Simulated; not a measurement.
# 4-layer 1T-CdI2 (AA) in a perpendicular field, part 3 of 3

What dipole does a perpendicular field induce in the 4-layer 1T-CdI2 (AA), and does the gap follow? A positive field points along +c.

Plane-wave DFT, PBE-D3(BJ), built-in PAW (set soft_1); PAW set soft_1.

So far, gap along the path (eV): step 3 (atoms held, field 0) 2.33; step 4 (field 0.1 V/Å) 2.02; step 5 (field -0.1 V/Å) 2.02; step 6 (field 0.2 V/Å) 1.62.

### 7. Atoms held, field 0.3 V/Å

Contents of input.yaml:

```yaml
crystal:
  lattice:
    - [4.2427021475, 0.0, 0.0]
    - [-2.1213510738, 3.6742878405, 0.0]
    - [0.0, 0.0, 41.9678365361]
  atoms:
    - { symbol: I, position: [0.6666666667, 0.3333333333, 0.2144499394] }
    - { symbol: Cd, position: [0.0, 0.0, 0.2558386156] }
    - { symbol: I, position: [0.3333333333, 0.6666666667, 0.2970903871] }
    - { symbol: I, position: [0.6666666667, 0.3333333333, 0.3774183886] }
    - { symbol: Cd, position: [0.0, 0.0, 0.418640238] }
    - { symbol: I, position: [0.3333333333, 0.6666666667, 0.459862732] }
    - { symbol: I, position: [0.6666666667, 0.3333333333, 0.540137268] }
    - { symbol: Cd, position: [0.0, 0.0, 0.581359762] }
    - { symbol: I, position: [0.3333333333, 0.6666666667, 0.6225816114] }
    - { symbol: I, position: [0.6666666667, 0.3333333333, 0.7029096129] }
    - { symbol: Cd, position: [0.0, 0.0, 0.7441613844] }
    - { symbol: I, position: [0.3333333333, 0.6666666667, 0.7855500606] }
kpoints:
  mp_grid: { grid: [12, 12, 1] }
  band_path:
    path: [[0, 0, 0], [0.5, 0, 0], [0.33333333, 0.33333333, 0], [0, 0, 0]]
    npoints: 16
hamiltonian:
  xc: pbe
  dispersion: d3bj
  pseudopotentials: { kind: paw, paw: { folder: soft_1 } }
scf:
  occupations: { method: fermi_dirac, width: 0.02585 }
  convergence: { dr2_threshold: 1.0e-10 }
efield:
  axis: 3
  dipole_correction: true
  ramp_position: 0.97
  ramp_width: 0.06
  amplitude: 0.3
output:
  write_potential: true
  write_density: true
  volumetric_format: npy
```

Started as:

```bash
$ dft run input.yaml --threads 4 --pin off --max-ram 12288MiB --backend cpu --events-out ev --progress --plain --runs-dir out
```

Numbers of over 12 decimals in the logs are rounded to 6 here.

Log:

```text
[...]
Crystal: 12 atoms, lattice volume = 654.233 Å³
Basis set: ecut = 420 eV, 12735 PW (Γ)
Bands: 130, of which v1, the nominal top of the filled ones, is band 108 counted from 1 (107 counted from 0)
Symmetry: 6 space group operations
k-points: 19 of 144 (time reversal used)
[...]
k-point 0: bands = [... 104 lower, 2.2501, 2.2501, 2.5551, 2.5551, 4.1302, 4.7519, 5.2222, 5.7401, ... 18 higher]
  k-point 1: bands = [... 104 lower, 2.0624, 2.1776, 2.3447, 2.5542, 4.3677, 4.9359, 5.3712, 5.8370, ... 18 higher]
  k-point 2: bands = [... 104 lower, 1.8982, 2.0924, 2.1240, 2.5252, 4.6597, 5.1083, 5.5244, 5.9517, ... 18 higher]
  k-point 18: bands = [... 104 lower, 1.4765, 1.5358, 1.9790, 2.0478, 4.2638, 4.7487, 5.1811, 5.6932, ... 18 higher]
[key lines of the parts left out:]
SCF converged after 13 iterations
Free energy (F): -93132.950275 eV
Fermi energy:    3.173740 eV
Dipole field:    D = 0.155992 V/Å  (p = 0.563991 e·Å, saw-weighted, corrected)
```

Run time: 91 s. Hardware: 4 threads of Intel Xeon Platinum 8488C (Sapphire Rapids), shared host; peak memory 3.3 GiB; 6 min of CPU time.

The dipole is 0.564 e·Å, and the gap 1.207 eV.

### 8. Response, atoms held

This step: plane-wave DFT, PBE-D3(BJ), built-in PAW (set soft_1); response to a field along the normal, atoms held; PAW set soft_1.

The dipoles give the slope, and the difference of two potentials shows where the field is screened.

This step gave:

```yaml
equivalent_conductor_thickness_p_eps_0ae: 21.81 Å
distance_between_the_outer_atoms: 23.97 Å
```

Dipole of the cell against applied field:

| applied field (V/Å) | dipole of the cell (e·Å) |
| --- | --- |
| -0.100 | -0.188 |
| 0.000 | 0 |
| 0.100 | 0.188 |
| 0.200 | 0.376 |
| 0.300 | 0.564 |

Local field over the applied field, running mean. From the potentials at -0.1 and 0.1 V/Å; running mean over 2.8 Å. Local field over applied field against z:

z (Å), local field over applied field and a bar from the least value:
```
        5      0.994 ##############################
        6      0.951 #############################
        7      0.762 ######################
        8      0.450 ###########
        9      0.190 ##
       10      0.124 
       11      0.120 
       12      0.136 #
       13      0.247 ####
       14      0.344 ########
       15      0.290 ######
       16      0.155 #
       17      0.119 
       18      0.118 
       19      0.144 #
       20      0.271 #####
       21      0.345 ########
       22      0.267 #####
       23      0.141 #
       24      0.117 
       25      0.119 
       26      0.158 #
       27      0.294 ######
       28      0.343 ########
       29      0.242 ####
       30      0.134 #
       31      0.120 
       32      0.124 
       33      0.196 ###
       34      0.460 ############
       35      0.770 ######################
       36      0.954 #############################
       37      0.994 ##############################
```

Electrons, planar mean, per unit field. The induced electron density by z:

z (Å), induced electron density (e/Å³ per V/Å) and a bar from the least value:
```
        5    0.00002 ###############
        6    0.00019 ################
        7    0.00134 #####################
        8    0.00328 ##############################
        9    0.00083 ###################
       10   -0.00109 ##########
       11    0.00058 ##################
       12    0.00017 ################
       13   -0.00149 ########
       14   -0.00077 ############
       15    0.00222 #########################
       16    0.00040 #################
       17   -0.00098 ###########
       18    0.00081 ###################
       19   -0.00011 ###############
       20   -0.00186 #######
       21    0.00008 ###############
       22    0.00178 #######################
       23    0.00005 ###############
       24   -0.00077 ############
       25    0.00100 ####################
       26   -0.00048 #############
       27   -0.00226 #####
       28    0.00092 ###################
       29    0.00143 ######################
       30   -0.00022 ##############
       31   -0.00052 #############
       32    0.00107 ####################
       33   -0.00090 ###########
       34   -0.00331 
       35   -0.00127 #########
       36   -0.00018 ##############
       37   -0.00002 ###############
```

The smaller of the gaps on the path and on the k-mesh, counted as 0 under 0.03 eV. The gap by applied field:

| applied field (V/Å) | gap (eV) |
| --- | --- |
| -0.100 | 2.02 |
| 0.000 | 2.33 |
| 0.100 | 2.02 |
| 0.200 | 1.62 |
| 0.300 | 1.21 |

By hand: between -0.1 and 0.1 V/Å the dipole changes by 0.3757 e·Å, a slope of 1.879 e·Å²/V. A perfect conductor of thickness t has p = ε₀AEt, so t = 180.95 × 1.879 / 15.589 = 21.81 Å (e/ε₀ = 180.95 V·Å, A in Å²).

The induced dipole is that of a conductor 21.81 Å thick.

### 9. Outcome

| Property | Result |
| --- | --- |
| gap without field | 2.33 eV |
| ionisation energy, upper face | 6.24 eV |
| electron affinity, upper face | 3.91 eV |
| equivalent conductor thickness, atoms held | 21.8 Å |

**Reading.** The induced dipole equals that of a perfect conductor 21.81 Å thick, while the outer atoms lie 23.97 Å apart; an out-of-plane ε follows only once a thickness t is chosen, by 1 − 1/ε = 21.81 Å / t. The gap goes from 2.33 eV to 1.21 eV at 0.3 V/Å. With the field reversed the gap is 2.02 eV at -0.1 V/Å. Semilocal functionals give gaps that are too small, and excitons are not included. Atoms moved by up to 2.2 Å in the relaxation, so the end structure is to be read from its coordinates and not from the name. Spin-orbit coupling is left out, which matters for the bands of elements this heavy.

[Logs are printed without paths, hosts, clocks, repeated set-up lines and the standing remarks that a program may print on its own settings, such as how far it seeks lower states.]

[Hosts, paths, dates, database ids (printed as entryN), source tags and the programs' standing remarks are cut or masked in the printed files.]

[Maps of the electrostatic potential energy from the program leave out the sawtooth potential of an applied field or a dipole correction, so their vacuum need not be flat; planar profiles and work functions include it.]
